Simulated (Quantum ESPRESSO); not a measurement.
# The (110) face of zinc-blende AlAs (10-atom slab): surface electronic structure, part 3 of 5

How far below the vacuum do the levels of the (110) face of zinc-blende AlAs (10-atom slab) lie, and where along the normal do they sit?

Quantum ESPRESSO 7.5; DFT, PBEsol, plane waves, ultrasoft GBRV pseudopotentials, scalar-relativistic.

So far: The structure; Relaxation; Self-consistent run; Planar potential and vacuum level.

## 5. Projected DOS and spectra

projwfc.x splits the states by atom and shell, which the spectra need, since each shell has its own cross section.

projwfc.in reads:

```
&projwfc
  prefix = 'pes'
  outdir = './tmp'
  filpdos = 'pes'
  ngauss = 0
  degauss = 0.00882
  DeltaE = 0.05
  Emin = -30.47
  Emax = 11.53
/
```

On the command line:

```console
OMP_NUM_THREADS=1 mpirun -n 4 projwfc.x -in projwfc.in > projwfc.out
```

Output:

```text
[banner, memory and clock lines left out]
Program PROJWFC v.7.5 starts

          URL

     ./tmp/pes.save/

     IMPORTANT: XC functional enforced from input :
     Exchange-correlation= PBESOL
                           (   1   4  10   8   0   0   0)
     Any further DFT definition will be discarded
     Please, verify this is what you really want

     negative rho (up, down):  4.686E-04 0.000E+00

     Gaussian broadening (read from input): ngauss,degauss=   0    0.008820

     Calling projwave ....
     one sub-group per band group will be used

     linear algebra parallelized on   4 procs

  Problem Sizes
  natomwfc =           40
  nx       =           20
  nbnd     =           35
  nkstot   =           20
  npwx     =         3720
  nkb      =          135

     Atomic states used for projection
     (read from pseudopotential files):

     state #   1: atom   1 (As ), wfc  1 (l=0 m= 1)
     state #   2: atom   1 (As ), wfc  2 (l=1 m= 1)
     state #   3: atom   1 (As ), wfc  2 (l=1 m= 2)
     state #   4: atom   1 (As ), wfc  2 (l=1 m= 3)
     state #   5: atom   2 (Al ), wfc  1 (l=0 m= 1)
     state #   6: atom   2 (Al ), wfc  2 (l=1 m= 1)
     state #   7: atom   2 (Al ), wfc  2 (l=1 m= 2)
     state #   8: atom   2 (Al ), wfc  2 (l=1 m= 3)
     state #   9: atom   3 (Al ), wfc  1 (l=0 m= 1)
     state #  10: atom   3 (Al ), wfc  2 (l=1 m= 1)
     state #  11: atom   3 (Al ), wfc  2 (l=1 m= 2)
     state #  12: atom   3 (Al ), wfc  2 (l=1 m= 3)
     state #  13: atom   4 (As ), wfc  1 (l=0 m= 1)
     state #  14: atom   4 (As ), wfc  2 (l=1 m= 1)
     state #  15: atom   4 (As ), wfc  2 (l=1 m= 2)
     state #  16: atom   4 (As ), wfc  2 (l=1 m= 3)
     state #  17: atom   5 (Al ), wfc  1 (l=0 m= 1)
     state #  18: atom   5 (Al ), wfc  2 (l=1 m= 1)
     state #  19: atom   5 (Al ), wfc  2 (l=1 m= 2)
     state #  20: atom   5 (Al ), wfc  2 (l=1 m= 3)
     state #  21: atom   6 (As ), wfc  1 (l=0 m= 1)
     state #  22: atom   6 (As ), wfc  2 (l=1 m= 1)
     state #  23: atom   6 (As ), wfc  2 (l=1 m= 2)
     state #  24: atom   6 (As ), wfc  2 (l=1 m= 3)
     state #  25: atom   7 (Al ), wfc  1 (l=0 m= 1)
     state #  26: atom   7 (Al ), wfc  2 (l=1 m= 1)
     state #  27: atom   7 (Al ), wfc  2 (l=1 m= 2)
     state #  28: atom   7 (Al ), wfc  2 (l=1 m= 3)
     state #  29: atom   8 (As ), wfc  1 (l=0 m= 1)
     state #  30: atom   8 (As ), wfc  2 (l=1 m= 1)
     state #  31: atom   8 (As ), wfc  2 (l=1 m= 2)
     state #  32: atom   8 (As ), wfc  2 (l=1 m= 3)
     state #  33: atom   9 (Al ), wfc  1 (l=0 m= 1)
     state #  34: atom   9 (Al ), wfc  2 (l=1 m= 1)
     state #  35: atom   9 (Al ), wfc  2 (l=1 m= 2)
     state #  36: atom   9 (Al ), wfc  2 (l=1 m= 3)
     state #  37: atom  10 (As ), wfc  1 (l=0 m= 1)
     state #  38: atom  10 (As ), wfc  2 (l=1 m= 1)
     state #  39: atom  10 (As ), wfc  2 (l=1 m= 2)
     state #  40: atom  10 (As ), wfc  2 (l=1 m= 3)

 k =   0.0000000000  0.0000000000  0.0000000000
==== e(   1) =   -12.46559 eV ====
     psi = 0.196*[#  21]+0.158*[#  13]+0.158*[#  29]+0.121*[#  17]+0.084*[#   9]
          +0.084*[#  25]+0.037*[#   5]+0.037*[#  33]+0.031*[#   1]+0.031*[#  37]
          +0.014*[#   6]+0.014*[#  34]+0.009*[#  10]+0.009*[#  26]+0.004*[#   2]
          +0.004*[#  38]+0.001*[#  14]+0.001*[#  30]
    |psi|^2 = 0.997
==== e(   2) =   -11.87114 eV ====
     psi = 0.199*[#  13]+0.199*[#  29]+0.094*[#   1]+0.094*[#  37]+0.089*[#  18]
          +0.065*[#   9]+0.065*[#  25]+0.061*[#   5]+0.061*[#  33]+0.013*[#  10]
          +0.013*[#  26]+0.011*[#  22]+0.005*[#   2]+0.005*[#  38]+0.005*[#  12]
          +0.005*[#  28]+0.003*[#   6]+0.003*[#  34]+0.002*[#  14]+0.002*[#  30]

    |psi|^2 = 0.996
==== e(   3) =   -11.08576 eV ====
     psi = 0.260*[#  21]+0.173*[#   1]+0.173*[#  37]+0.073*[#  10]+0.073*[#  26]
          +0.049*[#   5]+0.049*[#  33]+0.032*[#  20]+0.028*[#  17]+0.015*[#  13]
          +0.015*[#  29]+0.007*[#   6]+0.007*[#  34]+0.007*[#   8]+0.007*[#  36]
          +0.006*[#  14]+0.006*[#  30]+0.003*[#   9]+0.003*[#  25]+0.002*[#   2]
          +0.002*[#  38]+0.002*[#  12]+0.002*[#  28]+0.002*[#  24]+0.001*[#   4]
          +0.001*[#  40]
    |psi|^2 = 0.997
==== e(   4) =   -10.66449 eV ====
     psi = 0.225*[#   1]+0.225*[#  37]+0.117*[#  13]+0.117*[#  29]+0.038*[#   8]
          +0.038*[#  36]+0.030*[#  12]+0.030*[#  28]+0.028*[#   6]+0.028*[#  34]
          +0.022*[#  10]+0.022*[#  26]+0.022*[#   5]+0.022*[#  33]+0.022*[#  18]
          +0.002*[#   4]+0.002*[#  40]+0.001*[#   2]+0.001*[#  38]
    |psi|^2 = 0.997
==== e(   5) =   -10.61627 eV ====
     psi = 0.179*[#  21]+0.152*[#  13]+0.152*[#  29]+0.116*[#   1]+0.116*[#  37]
          +0.066*[#  20]+0.054*[#  12]+0.054*[#  28]+0.030*[#   8]+0.030*[#  36]
          +0.016*[#   6]+0.016*[#  34]+0.006*[#   5]+0.006*[#  33]
    |psi|^2 = 0.996
==== e(   6) =    -6.08571 eV ====
     psi = 0.183*[#  24]+0.160*[#  16]+0.160*[#  32]+0.157*[#  17]+0.099*[#   9]
          +0.099*[#  25]+0.021*[#   5]+0.021*[#  33]+0.020*[#   4]+0.020*[#  40]
          +0.008*[#  14]+0.008*[#  30]+0.007*[#   2]+0.007*[#  38]+0.006*[#   8]
          +0.006*[#  36]+0.002*[#  20]+0.002*[#  21]+0.002*[#  10]+0.002*[#  26]
          +0.001*[#   1]+0.001*[#  37]
    |psi|^2 = 0.995
==== e(   7) =    -5.45762 eV ====
     psi = 0.150*[#  16]+0.150*[#  32]+0.135*[#   9]+0.135*[#  25]+0.096*[#  22]
          +0.053*[#   5]+0.053*[#  33]+0.042*[#   4]+0.042*[#  40]+0.028*[#   8]
[...]
+0.001*[#   6]+0.001*[#  34]
    |psi|^2 = 0.993
==== e(   8) =    -4.63026 eV ====
     psi = 0.200*[#  14]+0.200*[#  30]+0.086*[#  17]+0.077*[#   5]+0.077*[#  33]
[...]
+0.007*[#  26]+0.005*[#  12]+0.005*[#  28]+0.005*[#  24]
    |psi|^2 = 0.995
==== e(   9) =    -4.41672 eV ====
     psi = 0.256*[#  22]+0.091*[#  18]+0.074*[#  12]+0.074*[#  28]+0.053*[#  16]
[...]
+0.002*[#   9]+0.002*[#  25]
    |psi|^2 = 0.993
==== e(  10) =    -3.39966 eV ====
     psi = 0.162*[#  24]+0.105*[#   2]+0.105*[#  38]+0.074*[#  10]+0.074*[#  26]
[...]
+0.004*[#  30]
    |psi|^2 = 0.988
==== e(  11) =    -3.21041 eV ====
     psi = 0.213*[#  14]+0.213*[#  30]+0.083*[#  18]+0.071*[#   2]+0.071*[#  38]
[...]
+0.005*[#  13]+0.005*[#  29]
    |psi|^2 = 0.994
==== e(  12) =    -2.80639 eV ====
     psi = 0.102*[#   2]+0.102*[#  38]+0.089*[#  24]+0.074*[#  14]+0.074*[#  30]
[...]
+0.007*[#   9]+0.007*[#  25]
    |psi|^2 = 0.989
==== e(  13) =    -2.79014 eV ====
     psi = 0.240*[#  23]+0.159*[#  15]+0.159*[#  31]+0.116*[#  19]+0.084*[#  11]
[...]
|psi|^2 = 0.996
[...]
+0.046*[#  35]+0.027*[#  11]+0.027*[#  27]
[...]
+0.008*[#   4]+0.008*[#  40]+0.007*[#   9]+0.007*[#  25]
[...]
+0.007*[#   2]+0.007*[#  38]+0.002*[#  10]+0.002*[#  26]
[...]
+0.002*[#   1]+0.002*[#  37]
[...]
+0.003*[#  38]
[...]
+0.001*[#   6]+0.001*[#  16]+0.001*[#  32]+0.001*[#  34]
[...]
+0.002*[#  16]+0.002*[#  32]+0.002*[#  37]
[...]
+0.004*[#  30]+0.004*[#  37]+0.002*[#  22]
[...]
+0.002*[#  26]+0.002*[#  33]+0.001*[#   6]+0.001*[#  34]
[...]
+0.003*[#  28]+0.002*[#   2]+0.002*[#  38]
[...]
+0.001*[#  40]
[...]
+0.053*[#  31]+0.012*[#   3]+0.012*[#  39]
[...]
+0.001*[#   9]+0.001*[#  25]
[...]
k =   0.0000000000  0.1178510937  0.0000000000
[...]
+0.001*[#  30]
[...]
+0.002*[#  14]+0.002*[#  30]
[...]
+0.001*[#  40]
[...]
+0.001*[#  40]
[...]
+0.002*[#  38]+0.001*[#  16]+0.001*[#  32]
[...]
+0.003*[#  36]
[...]
+0.005*[#  30]
[...]
+0.002*[#  12]+0.002*[#  28]
[...]
+0.006*[#  26]
[...]
+0.006*[#  32]+0.004*[#   8]+0.004*[#  36]
[...]
+0.009*[#  12]+0.009*[#  28]+0.005*[#   6]+0.005*[#  34]
[...]
+0.006*[#  32]+0.004*[#   9]+0.004*[#  25]
[...]
+0.086*[#  27]+0.081*[#   7]+0.081*[#  35]
[...]
+0.006*[#  14]+0.006*[#  30]+0.006*[#   8]+0.006*[#  36]
[...]
+0.079*[#  35]+0.002*[#  11]+0.002*[#  27]
[...]
+0.003*[#  21]
[...]
+0.052*[#  35]+0.030*[#  11]+0.030*[#  27]
[...]
+0.001*[#  10]+0.001*[#  26]+0.001*[#   9]+0.001*[#  25]
[...]
+0.001*[#  26]
[...]
+0.002*[#  10]+0.002*[#  26]
[...]
+0.002*[#  28]
[...]
+0.001*[#  38]
[...]
+0.001*[#  30]
[...]
+0.001*[#  29]+0.001*[#   6]+0.001*[#  34]
[...]
+0.002*[#  33]
[...]
+0.001*[#   1]+0.001*[#  37]+0.001*[#  14]+0.001*[#  30]
[...]
+0.046*[#  31]+0.033*[#   3]+0.033*[#  39]
[...]
+0.002*[#  12]+0.002*[#  28]+0.002*[#   9]+0.002*[#  25]
[...]
k =   0.0000000000  0.2357021875  0.0000000000
[...]
+0.005*[#  16]+0.005*[#  32]+0.003*[#   2]+0.003*[#  38]
[...]
+0.002*[#  16]+0.002*[#  32]+0.001*[#   4]+0.001*[#  40]
[...]
+0.002*[#  14]+0.002*[#  30]
[...]
+0.004*[#  21]+0.004*[#  33]+0.002*[#  13]+0.002*[#  29]
[...]
+0.002*[#  14]+0.002*[#  30]
[...]
k =   0.0000000000 -0.3535532812  0.0000000000
[...]
+0.001*[#  16]+0.001*[#  32]
[...]
+0.001*[#  30]+0.001*[#  32]
[...]
k =   0.1250000000  0.0000000000  0.0000000000
[...]
k =   0.1250000000  0.1178510937  0.0000000000
[...]
+0.002*[#  38]+0.001*[#   6]+0.001*[#  34]
[...]
+0.002*[#   5]+0.002*[#  33]+0.002*[#   6]+0.002*[#  34]
[...]
+0.001*[#   3]+0.001*[#  39]
[...]
+0.002*[#  38]+0.001*[#   5]+0.001*[#  22]+0.001*[#  33]
[...]
k =   0.1250000000  0.2357021875  0.0000000000
[...]
+0.003*[#   7]+0.003*[#  35]+0.002*[#   2]+0
[... cut ...]
[...]
+0.003*[#  40]+0.002*[#   1]+0.002*[#  37]
[...]
+0.002*[#  14]+0.002*[#  30]
[...]
+0.001*[#  29]
[...]
+0.001*[#  13]+0.001*[#  29]
[...]
+0.001*[#  13]+0.001*[#  29]
[...]
+0.003*[#  33]+0.003*[#  39]+0.001*[#  13]+0.001*[#  29]
[...]
+0.002*[#  39]+0.002*[#   8]+0.002*[#  36]
[...]
+0.003*[#  27]+0.002*[#  12]+0.002*[#  28]
[...]
+0.001*[#  12]+0.001*[#  28]
[...]
+0.003*[#  16]+0.003*[#  32]+0.001*[#  11]+0.001*[#  27]
[...]
+0.007*[#  32]+0.002*[#   6]+0.002*[#  34]
[...]
+0.005*[#  15]+0.005*[#  31]+0.002*[#  12]+0.002*[#  28]
[...]
+0.002*[#  37]
[...]
+0.002*[#  32]+0.002*[#  22]
[...]
+0.004*[#  39]
[...]
+0.002*[#  16]+0.002*[#  32]
[...]
+0.002*[#  34]+0.002*[#  15]+0.002*[#  31]
[...]
+0.001*[#  24]
[...]
+0.002*[#  17]+0.002*[#   5]+0.002*[#  33]
[...]
+0.002*[#  14]+0.002*[#  30]+0.001*[#   9]+0.001*[#  25]
[...]
k =   0.3750000000  0.2357021875  0.0000000000
[...]
+0.001*[#   2]+0.001*[#   3]+0.001*[#  38]+0.001*[#  39]
[...]
+0.001*[#  22]
[...]
+0.001*[#  38]
    |psi|^2 = 0.997
==== e(   4) =   -10.51593 eV ====
     psi = 0.310*[#   1]+0.310*[#  37]+0.071*[#   7]+0.071*[#  35]+0.032*[#  13]
[...]
|psi|^2 = 0.997
==== e(   5) =   -10.45713 eV ====
     psi = 0.305*[#   1]+0.305*[#  37]+0.082*[#  21]+0.065*[#   7]+0.065*[#  35]
[...]
+0.001*[#  20]
    |psi|^2 = 0.997
==== e(   6) =    -6.20700 eV ====
     psi = 0.158*[#  23]+0.149*[#  17]+0.081*[#  16]+0.081*[#  32]+0.048*[#  11]
[...]
+0.002*[#  38]
    |psi|^2 = 0.992
==== e(   7) =    -5.83210 eV ====
     psi = 0.100*[#   5]+0.100*[#  33]+0.083*[#   9]+0.083*[#  25]+0.071*[#   3]
[...]
+0.001*[#  13]+0.001*[#  29]
    |psi|^2 = 0.993
==== e(   8) =    -5.50775 eV ====
     psi = 0.137*[#  15]+0.137*[#  31]+0.102*[#  24]+0.095*[#   9]+0.095*[#  25]
[...]
+0.003*[#  36]+0.002*[#   6]+0.002*[#  34]
    |psi|^2 = 0.993
==== e(   9) =    -5.43522 eV ====
     psi = 0.105*[#   9]+0.105*[#  25]+0.100*[#  15]+0.100*[#  31]+0.077*[#  22]
[...]
+0.005*[#  36]+0.005*[#  14]+0.005*[#  30]+0.004*[#  12]+0.004*[#  28]

    |psi|^2 = 0.993
==== e(  10) =    -5.39585 eV ====
     psi = 0.135*[#  17]+0.129*[#   5]+0.129*[#  33]+0.103*[#   3]+0.103*[#  39]
          +0.084*[#  14]+0.084*[#  30]+0.075*[#  23]+0.021*[#  15]+0.021*[#  31]
          +0.013*[#   9]+0.013*[#  25]+0.009*[#   4]+0.009*[#  40]+0.007*[#   1]
          +0.007*[#  37]+0.006*[#  19]+0.004*[#  11]+0.004*[#  27]+0.004*[#   6]
          +0.004*[#  12]+0.004*[#  34]+0.004*[#  21]+0.004*[#  28]+0.003*[#  10]
          +0.003*[#  26]+0.003*[#  20]+0.001*[#  16]+0.001*[#  32]
    |psi|^2 = 0.992
==== e(  11) =    -3.90801 eV ====
     psi = 0.125*[#  22]+0.087*[#  15]+0.087*[#  31]+0.063*[#  12]+0.063*[#  28]
          +0.053*[#   3]+0.053*[#  39]+0.041*[#  16]+0.041*[#  32]+0.038*[#  18]
          +0.030*[#   7]+0.030*[#  35]+0.026*[#   6]+0.026*[#  34]+0.020*[#   5]
          +0.020*[#  33]+0.019*[#  11]+0.019*[#  27]+0.018*[#   4]+0.018*[#  40]
          +0.017*[#  14]+0.017*[
```

The job ended after 1.8 s (4 MPI ranks of Intel Xeon 6975P-C (Granite Rapids), shared host).

Numbers from this step:

```
zero of energy                                 : valence-band maximum
gap from the DOS mesh                          : 0.685 eV
share of occupied states in no projected shell : 0.0083 of the occupied states in the window
```

The DOS has structure finer than the step of the table below, so its rows give means over 1 eV, whole bins alone (the curve runs from -12.0 to 5.01 eV). Peaks (eV: height): total -10.2: 8.99, -1.4: 10.2, 3.4: 8.7, 4.6: 11.9; As 4p -5.0: 4.45, -2.0: 4.28, -1.4: 6.75, -0.4: 7.09; Al 3p -1.4: 2.77, 3.4: 2.71, 3.9: 3.01, 4.6: 5.80; As 4s -10.2: 5.89, 3.3: 0.756; Al 3s -10.2: 0.810, -5.0: 3.00, 3.3: 2.14, 4.6: 0.945.

The DOS by E, zero at the valence-band maximum; means over each step; values in states/eV/cell:

```csv
E (eV),total,As 4p,Al 3p,As 4s,Al 3s
-11,2.83,0.0705,0.573,1.67,0.510
-10,6.76,0.104,1.65,4.51,0.467
-9,0.181,0.00191,0.0464,0.128,0.00407
-8,0,0,0,0,0
-7,0,0,0,0,0
-6,0.158,0.0762,0.0304,0.00360,0.0460
-5,5.61,2.86,0.575,0.234,1.90
-4,2.63,1.33,0.328,0.218,0.731
-3,4.51,2.57,1.21,0.224,0.460
-2,6.54,4.08,2.00,0.135,0.274
-1,8.14,5.84,1.88,0.167,0.155
0,2.42,2.03,0.273,0.0584,0.0198
1,0.497,0.0807,0.320,0.0477,0.0153
2,3.41,0.599,1.89,0.235,0.449
3,6.41,1.56,2.00,0.535,1.58
4,5.76,1.14,2.34,0.421,0.908
```

This run's widths, added to any smearing of the DOS itself: Gaussian 0.6 eV, Lorentzian 0.05 eV plus 0.03 an eV of depth. Intensity against binding energy, zero at the valence-band maximum; values in % of the maximum within 13 eV:

```csv
binding energy (eV),21.2 eV,60 eV,1486.7 eV,9251.7 eV
-1,0.856,0.588,0.813,0.311
0,28.6,10.8,23.0,6.89
1,97.7,52.1,79.3,23.6
2,68.5,48.9,58.8,18.1
3,45.7,40.5,44.5,16.3
4,27.2,32.9,32.9,14.0
5,50.3,60.9,59.2,22.6
6,3.88,5.17,4.96,2.19
7,0.728,1.80,1.79,1.30
8,0.415,2.73,2.70,2.46
9,0.591,14.7,14.2,14.1
10,3.20,99.6,99.1,99.2
11,2.05,46.8,47.1,45.6
```

Maxima picked by a test of local sharpness, so broad peaks and shoulders can be missing; peaks within 0.45 eV of a curve's cut are left out. Valence peaks, by row:

```csv
photon energy (eV),binding energy (eV),height (% of the maximum within 13 eV),main shell,its share (%)
21.2,4.865,52.28,As 4p,92.04
21.2,1.215,100,As 4p,98.79
60,10.07,100,As 4s,69.99
60,4.865,63.35,Al 3s,65.77
60,1.365,59.12,Al 3p,54.46
1487,10.07,100,As 4s,93.42
1487,4.865,61.59,As 4p,59.38
1487,1.215,81.63,As 4p,90.56
9252,10.07,100,As 4s,97.91
9252,4.865,23.57,As 4p,40.03
9252,1.215,24.14,As 4p,78.67
```

Shapes are the site's partial DOS without matrix elements, which overweights lines from ligand s bands. Intensity against emission energy less the core level's binding energy, zero at the valence-band maximum; read off at these points; 7 of 10 lines; values in % of the unpolarised maximum:

```csv
emission energy less the core level's binding energy (eV),As K-beta valence,"As K-beta valence, E along x","As K-beta valence, E along y","As K-beta valence, E along z",As L3-N1,Al K-beta,"Al K-beta, E along x"
-11.50,3.61,3.64,3.55,3.63,37.2,13.3,14.2
-11.00,4.23,4.27,4.16,4.27,61.6,27.6,29.6
-10.50,4.82,4.86,4.75,4.86,88.8,46.8,51.0
-10.00,5.31,5.36,5.25,5.31,98.9,57.6,62.5
-9.50,5.74,5.86,5.70,5.64,70.8,35.8,45.7
-9.00,6.31,6.55,6.33,6.05,35.9,12.5,15.8
-8.50,7.23,7.61,7.33,6.74,18.9,6.02,7.21
-8.00,8.64,9.21,8.84,7.87,11.5,3.93,4.55
-7.50,10.8,11.6,11.1,9.59,7.88,3.17,3.56
-7.00,14.0,15.2,14.5,12.2,5.97,3.07,3.39
-6.50,19.0,20.9,19.9,16.1,5.06,3.64,4.02
-6.00,26.7,29.7,28.2,22.3,5.07,5.99,6.97
-5.50,37.3,41.7,39.1,31.1,6.57,14.8,16.9
-5.00,47.5,53.3,48.5,40.7,8.97,26.6,26.3
-4.50,53.5,59.6,52.8,48.1,9.55,22.9,20.6
-4.00,57.2,62.3,55.6,53.8,9.21,22.6,20.8
-3.50,63.3,67.2,61.6,61.2,8.75,32.1,31.9
-3.00,72.9,76.0,70.6,72.2,8.57,59.1,62.0
-2.50,83.7,85.5,80.1,85.6,7.80,77.3,73.7
-2.00,93.4,92.5,89.6,98.2,6.73,88.2,88.8
-1.69,97.9,94.3,95.2,104,6.47,92.2,90.6
-1.50,99.5,93.9,97.9,107,6.43,98.7,94.0
-1.39,100.0,93.1,99.1,108,6.41,99.9,95.7
-1.29,99.9,92.0,99.8,108,6.39,98.0,95.9
-1.19,99.5,90.4,100,108,6.35,93.9,94.7
-1.00,97.4,86.5,99.6,106,6.25,82.0,91.2
-0.50,84.1,70.7,88.7,92.8,5.47,48.3,69.2
0.00,62.6,51.4,66.6,69.8,3.21,16.6,23.1
0.50,42.3,35.1,44.8,47.1,1.76,6.22,7.77
1.00,28.6,24.1,30.1,31.6,1.19,3.57,4.23
```

Sums over each group's atoms; left-over states aren't shared out by site. Site centres, by row:

```csv
group,element,shell,occupied states,centre of occupied part (eV),centre up to the window's top (eV)
layer 1,As,4s,1.582,-8.673,-7.315
layer 1,As,4p,3.72,-1.899,-0.6606
layer 1,Al,3s,0.9808,-5.278,-1.625
layer 1,Al,3p,1.579,-4.194,-0.07414
layer 2,Al,3s,0.8906,-5.808,-1.904
layer 2,Al,3p,1.813,-4.44,-0.591
layer 2,As,4s,1.433,-9.716,-7.296
layer 2,As,4p,3.841,-2.632,-1.705
layer 3,Al,3s,0.8953,-5.852,-1.935
layer 3,Al,3p,1.805,-4.502,-0.5965
layer 3,As,4s,1.445,-9.593,-7.21
layer 3,As,4p,3.843,-2.531,-1.514
other layers,Al,3s,1.871,-5.53,-1.758
other layers,Al,3p,3.393,-4.326,-0.3236
other layers,As,4s,3.016,-9.169,-7.305
other layers,As,4p,7.561,-2.271,-1.165
```

(Continued in part 4 of 5.)

[Logs are printed without paths, hosts, clocks, repeated set-up lines and the standing remarks that a program may print on its own settings, such as how far it seeks lower states.]

[Hosts, paths, dates, database ids (printed as entryN), source tags and the programs' standing remarks are cut or masked in the printed files.]

[Maps of the electrostatic potential energy from the unnamed code leave out the sawtooth potential of an applied field or a dipole correction, so their vacuum need not be flat; work functions include it.]
